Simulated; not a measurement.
# Gate voltage at the highest density: 1T-HfS2 bilayer, AA

A layer charged from two gates alike needs a voltage that grows with the carrier density; the slope is e over the total capacitance.

**Method.** Plane waves with PAW datasets (the program's set soft_2), PBE-D3(BJ); isolated slab, charged sheets 4 Å from the outer atoms behind model barriers, atoms held, Fermi-Dirac smearing of 0.05 eV. The voltage is that of the gates (their mean) against the layer's Fermi level, from the uncharged case, which has a gap of 1.13 eV.

```tsv
run	added electrons (10¹³ per cm²)	gate voltage (V)
run 1	1.00	0.79
run 2	3.00	1.42
run 3	10.00	?
```

**Question.** What value belongs in the row marked “?”, and how far can the other rows tell?

Two rows fix a line: slope = (1.42 − 0.79) / (3.00 − 1.00) = 0.3150, intercept 0.4750. The capacitance is 1.602/0.3150 = 5.09 µF/cm², against 4.43 µF/cm² for plates 4 Å apart in vacuum on both sides; it is the larger, as where the added charge has its centre outside the outer atoms (not examined here). The intercept is mostly the shift of the Fermi level from inside the gap to the band edge. At 10.00 it gives 0.3150 × 10.00 + 0.4750 = 3.62 V, beyond the rows fitted. Rounding of the rows alone allows about ±0.040 V there; two rows can't show whether the line holds.

The run itself gives 3.46 V: a miss of −0.16 V, or 4.6 % of the value. The capacitance rises towards the highest density.

Caveats: The gates are model sheets, not atoms, and low densities sample few k-points. Spin-orbit coupling is left out, which changes the bands of elements this heavy.

Measured cost of this study's runs, whether or not they are used above (PBE-D3(BJ), HfS2, 6 atoms, cutoff 420 eV), all on 4 threads of Arm Neoverse N1, shared host:

| run | charge | k-mesh | wall time |
| --- | --- | --- | --- |
| cell relaxation | 0 | 12×12×1 | 2.1 min |
| SCF, bands and DOS | 0 | 36×36×1 | 5.2 min |
| SCF | -0.011298 | 36×36×1 | 4.4 min |
| SCF | +0.011298 | 36×36×1 | 4.4 min |
| SCF | -0.033892 | 36×36×1 | 4.2 min |
| SCF | +0.033892 | 36×36×1 | 4.4 min |
| SCF, bands and DOS | -0.112972 | 36×36×1 | 4.6 min |
| SCF, bands and DOS | +0.112972 | 36×36×1 | 5.4 min |

[Logs are printed without paths, hosts, clocks, repeated set-up lines and the standing remarks that a program may print on its own settings, such as how far it seeks lower states.]
